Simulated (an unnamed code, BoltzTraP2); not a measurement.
## LuBiN2 (invented, alpha-NaFeO2 type): band edges, effective masses and transport: cost of one run

unnamed code; DFT PBEsol, scalar-relativistic, plane waves, PAW. The cell holds 4 atoms.

input.yaml reads:

```yaml
crystal:
  lattice:
    - [1.700592, 0.981837, 5.55411]
    - [-1.700592, 0.981837, 5.55411]
    - [0.0, -1.963674, 5.55411]
  atoms:
    - { symbol: Bi, position: [1.0, 0.0, 0.0] }
    - { symbol: Lu, position: [0.5, 0.5, 0.5] }
    - { symbol: "N", position: [0.25, 0.25, 0.25] }
    - { symbol: "N", position: [0.75, 0.75, 0.75] }
kpoints:
  mp_grid: { grid: [9, 9, 9] }
hamiltonian:
  xc: pbesol
scf:
  occupations: { method: gaussian, width: 0.1 }
output:
  forces: true
  stress: true
  eigenvalues: true
relax:
  adjacent_minimum: "off"
  f_tol: 0.05
  max_steps: 80
  cell: { stress_tol: 0.5 }
```

Launch:

```bash
dft run input.yaml --threads 2 --pin off --max-ram 5120MiB --backend cpu --events-out ev --progress --plain --runs-dir out
```

The cutoff in use is 420 eV. For reference, a run of the same kind (4 atoms, 189 k-points, 30 bands and 1,147 plane waves; 30 SCF cycles) took 59 s and 0.57 GiB on the same hardware.

What time and memory should one allow on 2 threads of Arm Neoverse V1, shared host?

A cutoff of 420 eV is a sphere of radius 10.5 Å⁻¹, so a cell of 56 Å³ holds about V·G³/6π² = 1,087 plane waves. At two electrons a band, the 50 electrons need 25 bands, and 5 more are carried. Symmetry cuts the 9×9×9 mesh from 729 to 85 points. The run has 85 k-points, 30 bands and 1,123 plane waves. Taking the work of a cycle as k-points × spins × bands × plane waves, that is 0.44 times the reference, or 26 s at the reference's 30 cycles. The run needed 41 SCF cycles over 6 ionic steps, which makes it about 36 s. One copy of the wavefunctions takes 0.043 GiB at 16 bytes a coefficient, against 0.097 GiB in the reference; grids, projectors and work arrays come on top. Measured: about 42 s, with a peak of 0.44 GiB. The estimate holds within 25 %.

[Launcher and loader lines and one remark on files are left out of these logs.]

[Logs are printed without paths, hosts, clocks, repeated set-up lines and the standing remarks that a program may print on its own settings, such as how far it seeks lower states.]

[Hosts, paths, dates, database ids (printed as entryN), source tags and the programs' standing remarks are cut or masked in the printed files.]
